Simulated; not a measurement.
# Amorphous B2O3: valence band and core levels, part 3 of 8

How wide do site differences make the core lines of amorphous B2O3?

DFT, PBE, plane-wave PAW, scalar-relativistic; PAW set soft_1.

So far. Step 3 (Dynamics at 2600 K): Beyond half the shortest lattice vector, 4.0 Å, g(r) counts periodic images.

## (4) Dynamics at 1430 K

A short run with the thermostat set to 1430 K, starting from rest and too brief to equilibrate, lets it settle further; the cutoff and mesh are cut down, since only a plausible structure is wanted.

The input, input.yaml:

```yaml
crystal:
  lattice:
    - [7.936535026, 0.0, 0.0]
    - [0.0, 7.936535026, 0.0]
    - [0.0, 0.0, 7.936535026]
  atoms:
    - { symbol: B, position: [0.4897577544, 0.5380629035, 0.556192556] }
    - { symbol: B, position: [0.4027622475, 1.1505514293, 0.2801444668] }
    - { symbol: B, position: [0.6375106278, 0.2848494993, 0.4831185845] }
    - { symbol: B, position: [0.2434995079, -0.0156960641, 0.7497012695] }
    - { symbol: B, position: [0.6412102848, 0.1622146632, 0.0981916914] }
    - { symbol: B, position: [0.1070413688, 0.1897980657, 0.3729962005] }
    - { symbol: B, position: [0.5230389668, 0.6879287182, 0.2197075462] }
    - { symbol: B, position: [0.7280273111, 0.5042195918, 0.0428653317] }
    - { symbol: B, position: [1.0061510435, 0.4651575071, 0.8581237197] }
    - { symbol: B, position: [0.9327253145, 0.2961419877, 0.5831916981] }
    - { symbol: B, position: [0.28896224, 0.5773468687, 0.9243954496] }
    - { symbol: B, position: [0.917866047, 1.0234145051, 1.1218651437] }
    - { symbol: B, position: [0.5195011678, 0.7811815376, 0.9762219128] }
    - { symbol: B, position: [0.6061188725, 0.8048420369, 0.7018018924] }
    - { symbol: B, position: [0.0276219076, 0.7234019885, 1.0104434076] }
    - { symbol: B, position: [0.8354721183, 0.769265093, 0.4578544645] }
    - { symbol: O, position: [0.9490736751, 0.6632979217, 0.4143228714] }
    - { symbol: O, position: [0.5612703391, 0.3927278337, 0.5814479342] }
    - { symbol: O, position: [0.62323448, 0.8680508937, 0.8646097299] }
    - { symbol: O, position: [0.7766187308, 1.0392434295, 0.0679045196] }
    - { symbol: O, position: [0.5368256868, 0.6564502061, 0.6734232112] }
    - { symbol: O, position: [0.3671801818, 0.9140755691, 0.6915901733] }
    - { symbol: O, position: [0.4744526481, 1.1262792382, 0.0779538805] }
    - { symbol: O, position: [-0.0175923334, 0.8738003966, 1.0871457543] }
    - { symbol: O, position: [0.0867628924, 1.297319393, 0.5077722242] }
    - { symbol: O, position: [0.1625995236, 0.4703660841, -0.109805092] }
    - { symbol: O, position: [0.1760767629, 0.7024671564, 0.0025832718] }
    - { symbol: O, position: [0.873520352, 0.6062305424, 0.9121893433] }
    - { symbol: O, position: [0.4561376005, 0.6249384677, 0.3798152736] }
    - { symbol: O, position: [0.6866462007, 0.8333693146, 0.5242574828] }
    - { symbol: O, position: [0.8850469942, 0.4013474376, 0.7205029776] }
    - { symbol: O, position: [0.9759679428, 1.1435416678, 0.2689729393] }
    - { symbol: O, position: [-0.3278844302, 0.656327868, 0.1260664462] }
    - { symbol: O, position: [0.8041586493, 0.1759194436, 0.5148403029] }
    - { symbol: O, position: [0.4515570657, 0.8106865782, 1.1236269011] }
    - { symbol: O, position: [0.2619630576, 0.1240345604, 0.3436971493] }
    - { symbol: O, position: [0.5655202897, 0.1989690256, 0.3419594253] }
    - { symbol: O, position: [0.4437888176, 0.5925826018, -0.082969451] }
    - { symbol: O, position: [0.7164274968, 0.3442928444, 0.0663255777] }
    - { symbol: O, position: [0.1192263521, 1.0637352334, 0.8027020161] }
kpoints:
  mp_grid: { grid: [1, 1, 1] }
scf:
  occupations: { method: fermi_dirac, width: 0.1 }
  n_extra_bands: 26
hamiltonian:
  xc: pbe
  pseudopotentials: { kind: paw, paw: { folder: soft_1 } }
output:
  forces: true
basis:
  ecutwfc: 320
md:
  timestep: 1.5
  n_steps: 396
  ensemble: nvt_langevin
  temperature: 1430
  seed: 2
```

Run with:

```sh
$ dft run input.yaml --threads 8 --pin off --max-ram 23552MiB --backend cpu --events-out ev --progress --plain --runs-dir out
```

Numbers of over 12 decimals in the logs are rounded to 6 here.

The program printed:

```text
[...]
Crystal: 40 atoms, lattice volume = 499.911 Å³
Basis set: ecut = 320 eV, 6619 PW (Γ), exchange–correlation on 96×96×96 points (8 copies of the dense FFT grid, shifted against one another)
Bands: 122, of which v1, the nominal top of the filled ones, is band 96 counted from 1 (95 counted from 0)
Symmetry: 1 space group operations
k-points: 1
[...]
SCF iter   1: F=—  HF=-16139.408420 eV  |F-HF|=—  |Δ(HF+E_count)|=         —  Δρ=1.16e-1  dr2=6.14e1  ethr=3.10e-3  ⟨swp⟩=6.0  Hψ=535  notcnv=0
[...]
SCF iter  13: F=-16120.978382 eV  HF=-16120.978382 eV  |F-HF|=1.64e-8  |Δ(HF+E_count)|=   8.63e-8  Δρ=2.88e-6  dr2=3.89e-8  ethr=2.08e-11  ⟨swp⟩=5.0  Hψ=381  notcnv=0
SCF 1 converged in 13 iterations: F = -16120.978382 eV  dr2 = 3.89e-8
[...]
md step     0: t =     0.00 fs  T =     0.0 K  F+E_penalty+E_count = -16120.97838219 eV  E_kin = 0.000000 eV  (13 SCF iters)
[...]
SCF iter   9: F=-16121.858239 eV  HF=-16121.858239 eV  |F-HF|=4.96e-9  |Δ(HF+E_count)|=   2.80e-8  Δρ=1.70e-6  dr2=1.32e-8  ethr=2.08e-11  ⟨swp⟩=4.0  Hψ=357  notcnv=0
SCF 2 converged in 9 iterations: F = -16121.858239 eV  dr2 = 1.32e-8
[...]
md step     1: t =     1.50 fs  T =   214.7 K  F+E_penalty+E_count = -16121.85823871 eV  E_kin = 1.110224 eV  (9 SCF iters)
[...]
SCF iter  10: F=-16123.917589 eV  HF=-16123.917589 eV  |F-HF|=1.07e-8  |Δ(HF+E_count)|=   2.41e-9  Δρ=2.28e-6  dr2=2.44e-8  ethr=2.08e-11  ⟨swp⟩=5.0  Hψ=389  notcnv=0
SCF 3 converged in 10 iterations: F = -16123.917589 eV  dr2 = 2.44e-8
[...]
md step     2: t =     3.00 fs  T =   665.5 K  F+E_penalty+E_count = -16123.91758948 eV  E_kin = 3.440780 eV  (10 SCF iters)
[... from here on, the SCF cycles and remarks between the steps are left out ...]
md step     3: t =     4.50 fs  T =  1106.8 K  F+E_penalty+E_count = -16126.06860484 eV  E_kin = 5.722650 eV  (11 SCF iters)
md step     4: t =     6.00 fs  T =  1372.3 K  F+E_penalty+E_count = -16127.57022666 eV  E_kin = 7.095193 eV  (11 SCF iters)
md step     5: t =     7.50 fs  T =  1602.2 K  F+E_penalty+E_count = -16128.26134661 eV  E_kin = 8.284088 eV  (8 SCF iters)
md step     6: t =     9.00 fs  T =  1676.6 K  F+E_penalty+E_count = -16128.32684783 eV  E_kin = 8.668915 eV  (8 SCF iters)
md step     7: t =    10.50 fs  T =  1607.5 K  F+E_penalty+E_count = -16128.04499876 eV  E_kin = 8.311574 eV  (8 SCF iters)
md step     8: t =    12.00 fs  T =  1481.1 K  F+E_penalty+E_count = -16127.74672882 eV  E_kin = 7.657801 eV  (9 SCF iters)
md step     9: t =    13.50 fs  T =  1490.8 K  F+E_penalty+E_count = -16127.65997322 eV  E_kin = 7.707880 eV  (9 SCF iters)
md step    10: t =    15.00 fs  T =  1587.7 K  F+E_penalty+E_count = -16127.86966095 eV  E_kin = 8.208838 eV  (11 SCF iters)
md step    11: t =    16.50 fs  T =  1698.8 K  F+E_penalty+E_count = -16128.36339021 eV  E_kin = 8.783676 eV  (8 SCF iters)
md step    12: t =    18.00 fs  T =  1815.2 K  F+E_penalty+E_count = -16128.94961455 eV  E_kin = 9.385119 eV  (9 SCF iters)
md step    13: t =    19.50 fs  T =  1864.0 K  F+E_penalty+E_count = -16129.38343476 eV  E_kin = 9.637851 eV  (9 SCF iters)
md step    14: t =    21.00 fs  T =  1823.0 K  F+E_penalty+E_count = -16129.63443579 eV  E_kin = 9.425763 eV  (8 SCF iters)
md step    15: t =    22.50 fs  T =  1813.9 K  F+E_penalty+E_count = -16129.67673645 eV  E_kin = 9.378617 eV  (8 SCF iters)
md step    16: t =    24.00 fs  T =  1669.1 K  F+E_penalty+E_count = -16129.32212638 eV  E_kin = 8.629979 eV  (8 SCF iters)
md step    17: t =    25.50 fs  T =  1623.6 K  F+E_penalty+E_count = -16128.58121542 eV  E_kin = 8.394703 eV  (8 SCF iters)
md step    18: t =    27.00 fs  T =  1543.1 K  F+E_penalty+E_count = -16127.99023829 eV  E_kin = 7.978495 eV  (8 SCF iters)
md step    19: t =    28.50 fs  T =  1525.1 K  F+E_penalty+E_count = -16128.11600379 eV  E_kin = 7.885234 eV  (9 SCF iters)
md step    20: t =    30.00 fs  T =  1616.7 K  F+E_penalty+E_count = -16128.73030134 eV  E_kin = 8.359230 eV  (10 SCF iters)
md step    21: t =    31.50 fs  T =  1694.4 K  F+E_penalty+E_count = -16129.28709468 eV  E_kin = 8.760490 eV  (9 SCF iters)
md step    22: t =    33.00 fs  T =  1797.9 K  F+E_penalty+E_count = -16129.68531516 eV  E_kin = 9.295936 eV  (9 SCF iters)
md step    23: t =    34.50 fs  T =  1837.3 K  F+E_penalty+E_count = -16129.98765186 eV  E_kin = 9.499770 eV  (8 SCF iters)
md step    24: t =    36.00 fs  T =  1780.9 K  F+E_penalty+E_count = -16130.02721062 eV  E_kin = 9.207783 eV  (8 SCF iters)
md step    25: t =    37.50 fs  T =  1614.2 K  F+E_penalty+E_count = -16129.71135472 eV  E_kin = 8.346015 eV  (8 SCF iters)
md step    26: t =    39.00 fs  T =  1601.1 K  F+E_penalty+E_count = -16129.37379746 eV  E_kin = 8.278429 eV  (8 SCF iters)
md step    27: t =    40.50 fs  T =  1584.7 K  F+E_penalty+E_count = -16129.46383075 eV  E_kin = 8.193733 eV  (9 SCF iters)
md step    28: t =    42.00 fs  T =  1657.6 K  F+E_penalty+E_count = -16130.16405627 eV  E_kin = 8.570699 eV  (8 SCF iters)
md step    29: t =    43.50 fs  T =  1760.1 K  F+E_penalty+E_count = -16131.10545665 eV  E_kin = 9.100416 eV  (8 SCF iters)
md step    30: t =    45.00 fs  T =  1826.4 K  F+E_penalty+E_count = -16131.78065391 eV  E_kin = 9.443324 eV  (10 SCF iters)
md step    31: t =    46.50 fs  T =  1826.7 K  F+E_penalty+E_count = -16131.95500089 eV  E_kin = 9.444807 eV  (9 SCF iters)
md step    32: t =    48.00 fs  T =  1843.2 K  F+E_penalty+E_count = -16131.62228993 eV  E_kin = 9.530275 eV  (8 SCF iters)
md step    33: t =    49.50 fs  T =  1744.3 K  F+E_penalty+E_count = -16130.95182813 eV  E_kin = 9.018481 eV  (8 SCF iters)
md step    34: t =    51.00 fs  T =  1578.4 K  F+E_penalty+E_count = -16130.30327859 eV  E_kin = 8.160809 eV  (8 SCF iters)
md step    35: t =    52.50 fs  T =  1597.3 K  F+E_penalty+E_count = -16130.01485314 eV  E_kin = 8.258525 eV  (8 SCF iters)
md step    36: t =    54.00 fs  T =  1601.2 K  F+E_penalty+E_count = -16130.10833755 eV  E_kin = 8.279018 eV  (9 SCF iters)
md step    37: t =    55.50 fs  T =  1664.1 K  F+E_penalty+E_count = -16130.33870127 eV  E_kin = 8.603987 eV  (8 SCF iters)
md step    38: t =    57.00 fs  T =  1708.7 K  F+E_penalty+E_count = -16130.41365491 eV  E_kin = 8.834517 eV  (8 SCF iters)
md step    39: t =    58.50 fs  T =  1698.4 K  F+E_penalty+E_count = -16130.20857087 eV  E_kin = 8.781538 eV  (8 SCF iters)
[...]
md step    51: t =    76.50 fs  T =  1551.4 K  F+E_penalty+E_count = -16129.31865674 eV  E_kin = 8.021319 eV  (9 SCF iters)
md step    52: t =    78.00 fs  T =  1613.8 K  F+E_penalty+E_count = -16129.80969727 eV  E_kin = 8.343759 eV  (8 SCF iters)
md step    53: t =    79.50 fs  T =  1709.3 K  F+E_penalty+E_count = -16130.32096393 eV  E_kin = 8.837525 eV  (8 SCF iters)
md step    54: t =    81.00 fs  T =  1717.4 K  F+E_penalty+E_count = -16130.69222491 eV  E_kin = 8.879705 eV  (9 SCF iters)
md step    55: t =    82.50 fs  T =  1739.9 K  F+E_penalty+E_count = -16130.79841004 eV  E_kin = 8.995820 eV  (11 SCF iters)
md step    56: t =    84.00 fs  T =  1659.2 K  F+E_penalty+E_count = -16130.43371873 eV  E_kin = 8.578733 eV  (9 SCF iters)
md step    57: t =    85.50 fs  T =  1451.3 K  F+E_penalty+E_count = -16129.59858263 eV  E_kin = 7.503873 eV  (8 SCF iters)
md step    58: t =    87.00 fs  T =  1302.9 K  F+E_penalty+E_count = -16128.85739854 eV  E_kin = 6.736531 eV  (8 SCF iters)
md step    59: t =    88.50 fs  T =  1234.7 K  F+E_penalty+E_count = -16128.79024472 eV  E_kin = 6.383981 eV  (8 SCF iters)
md step    60: t =    90.00 fs  T =  1412.5 K  F+E_penalty+E_count = -16129.36653047 eV  E_kin = 7.303394 eV  (11 SCF iters)
md step    61: t =    91.50 fs  T =  1545.5 K  F+E_penalty+E_count = -16129.99648731 eV  E_kin = 7.990784 eV  (8 SCF iters)
SCF iter   1: F=—  HF=-16130.267837 eV  |F-HF|=—  |Δ(HF+E_count)|=         —  Δρ=1.56e-3  dr2=6.75e-3  ethr=3.88e-5  ⟨swp⟩=5.0  Hψ=297  notcnv=0  defer=18
[...]
SCF iter   8: F=-16130.266475 eV  HF=-16130.266475 eV  |F-HF|=2.10e-9  |Δ(HF+E_count)|=   2.27e-8  Δρ=1.43e-6  dr2=9.73e-9  ethr=2.08e-11  ⟨swp⟩=4.0  Hψ=349  notcnv=0
SCF 63 converged in 8 iterations: F = -16130.266475 eV  dr2 = 9.73e-9
[...]
md step    62: t =    93.00 fs  T =  1572.9 K  F+E_penalty+E_count = -16130.26647541 eV  E_kin = 8.132593 eV  (8 SCF iters)
SCF iter   1: F=—  HF=-16130.114934 eV  |F-HF|=—  |Δ(HF+E_count)|=         —  Δρ=1.69e-3  dr2=8.24e-3  ethr=3.51e-5  ⟨swp⟩=4.0  Hψ=329  notcnv=0  defer=18
[...]
SCF iter   6: F=—  HF=-16130.113052 eV  |F-HF|=—  |Δ(HF+E_count)|=   4.40e-7
```

It took 4.4 min on 8 threads of Arm Neoverse V2, shared host; peak memory 0.44 GiB; 28 min of CPU time.

Rows from the run:

| time (fs) | T (K) | potential (meV/atom) |
| --- | --- | --- |
| 0.0 | 0 | 0.0 |
| 39.0 | 1601 | -209.9 |
| 79.5 | 1709 | -233.6 |
| 118.5 | 1454 | -231.4 |
| 159.0 | 1621 | -243.2 |
| 198.0 | 1404 | -302.0 |
| 237.0 | 1363 | -228.8 |
| 277.5 | 1476 | -274.2 |
| 316.5 | 1562 | -247.6 |
| 357.0 | 1595 | -248.8 |
| 396.0 | 1801 | -216.2 |
| 435.0 | 1272 | -183.0 |
| 475.5 | 1270 | -200.8 |
| 514.5 | 1753 | -264.2 |
| 555.0 | 1693 | -303.1 |
| 594.0 | 1361 | -257.1 |

Mean square displacement at the end: B 0.91 Å², O 1.3 Å².

Positions (Å) and forces (eV/Å) at 594.0 fs:

```xyz
40
Lattice="7.937 0.000 0.000 0.000 7.937 0.000 0.000 0.000 7.937" Properties=species:S:1:pos:R:3:forces:R:3 pbc="T T T"
B     4.240    5.443    3.913   -0.794    1.249    2.576
B     2.939    9.624    2.201   -0.013   -1.441   -0.712
B     4.546    2.869    3.716   -1.022   -3.482   -1.779
B     1.716    1.116    6.170    4.006   -2.683   -2.891
B     4.926    1.828    0.414   -2.026   -2.046    2.689
B     0.440    0.874    2.634   -0.710    4.483    0.541
B     5.113    5.609    1.732   -1.485    1.249    0.707
B     6.180    4.129    0.322    2.596   -3.626   -1.547
B     7.793    3.611    6.428   -0.363   -0.106   -2.847
B     6.923    2.525    4.327    2.894   -4.570    0.800
B     1.693    4.975    6.633    1.823    3.186    1.506
B     6.646    8.221    8.634    2.819   -1.706    1.380
B     3.528    5.943    7.610    0.290    1.397    0.710
B     3.656    7.487    5.752   -1.289   -1.648   -1.684
B     0.118    6.905    7.306    2.118   -1.844   -4.345
B     6.356    7.708    5.462   -1.466    0.105   -1.682
O     7.471    7.038    5.771   -2.009    1.681    0.427
O     4.276    4.052    4.002   -1.907    7.257    1.377
O     3.555    7.268    7.124    1.917   -1.709   -1.515
O     5.457    8.484    0.284   -1.943    1.911   -1.061
O     3.576    6.147    4.936    0.712    0.869    0.272
O     2.651    8.458    5.409   -1.056    1.303   -0.191
O     3.782    9.808    1.134   -1.354    0.380   -1.671
O    -0.887    6.962    8.111    0.365    0.689    1.985
O    -0.005    9.406    3.946    0.559    0.100   -1.695
O     1.031    4.133   -2.102   -0.635   -0.277    0.610
O     1.424    6.437   -0.761   -4.166   -2.192   -0.180
O     7.296    4.335    7.439   -0.556    0.765    1.207
O     4.854    6.185    2.946    0.799   -0.768    0.764
O     5.210    8.222    4.943    2.898   -2.349    3.353
O     6.982    2.809    5.651    0.300    1.328    0.652
O     7.467    8.841    1.584   -1.125   -0.732    0.663
O    -1.772    4.862    1.415    0.328   -0.113    1.542
O     5.818    2.513    3.664    0.420   -0.724   -2.167
O     4.184    5.940    8.793   -0.711   -0.838   -0.851
O     1.716    1.016    2.181    0.907   -0.334    0.052
O     3.504    2.060    3.323    0.273    0.321    2.500
O     2.920    4.742   -0.725    0.210    0.146   -0.604
O     5.702    2.832    0.154    0.720    3.391   -0.954
O     1.024    9.424    7.077   -2.324    1.376    2.059
```

From the last frames. Table of pair distribution g(r) by r; read off at these points:

| r (Å) | O–O | O–B | B–B |
| --- | --- | --- | --- |
| 0.03 | 0 | 0 | 0 |
| 0.24 | 0 | 0 | 0 |
| 0.38 | 0 | 0 | 0 |
| 0.59 | 0 | 0 | 0 |
| 0.80 | 0 | 0 | 0 |
| 1.01 | 0 | 0 | 0 |
| 1.15 | 0 | 0 | 0 |
| 1.35 | 0 | 18.0 | 0 |
| 1.56 | 0 | 0.305 | 0 |
| 1.77 | 0 | 0.238 | 0 |
| 1.91 | 0 | 0.153 | 0 |
| 2.12 | 0 | 0 | 0 |
| 2.33 | 3.90 | 0 | 1.65 |
| 2.40 | 4.20 | 0 | 2.34 |
| 2.47 | 1.51 | 0.215 | 2.39 |
| 2.67 | 1.18 | 0.522 | 2.50 |
| 2.88 | 0.778 | 0.516 | 0.539 |
| 2.95 | 0.885 | 0.835 | 0.0642 |
| 3.09 | 0.937 | 1.02 | 0.410 |
| 3.23 | 0.715 | 1.25 | 0.322 |
| 3.30 | 1.03 | 1.17 | 0.566 |
| 3.44 | 0.652 | 1.66 | 1.09 |
| 3.65 | 0.823 | 1.32 | 0.884 |
| 3.78 | 0.434 | 1.22 | 0.976 |
| 3.99 | 0.951 | 1.02 | 1.93 |
| 4.20 | 0.958 | 0.856 | 1.01 |
| 4.41 | 1.13 | 0.652 | 1.47 |
| 4.48 | 1.67 | 0.892 | 1.62 |
| 4.55 | 1.19 | 0.928 | 1.81 |
| 4.62 | 1.82 | 0.892 | 1.26 |
| 4.76 | 1.10 | 0.997 | 1.33 |
| 4.97 | 0.928 | 0.998 | 0.590 |
| 5.17 | 0.678 | 1.19 | 0.543 |
| 5.31 | 0.678 | 1.08 | 0.753 |
| 5.52 | 1.12 | 0.948 | 0.863 |

Beyond half the shortest lattice vector, 4.0 Å, g(r) counts periodic images.

This step gave:

* free energy: -16131.2616 eV
* Fermi energy: 2.831 eV
* gap by band count: 4.028 eV

[end of part 3 of 8]

[Logs are printed without paths, hosts, clocks, repeated set-up lines and the standing remarks that a program may print on its own settings, such as how far it seeks lower states.]

[Hosts, paths, dates, database ids (printed as entryN), source tags and the programs' standing remarks are cut or masked in the printed files.]

[Maps of the electrostatic potential energy from the program leave out the sawtooth potential of an applied field or a dipole correction, so their vacuum need not be flat; work functions include it.]
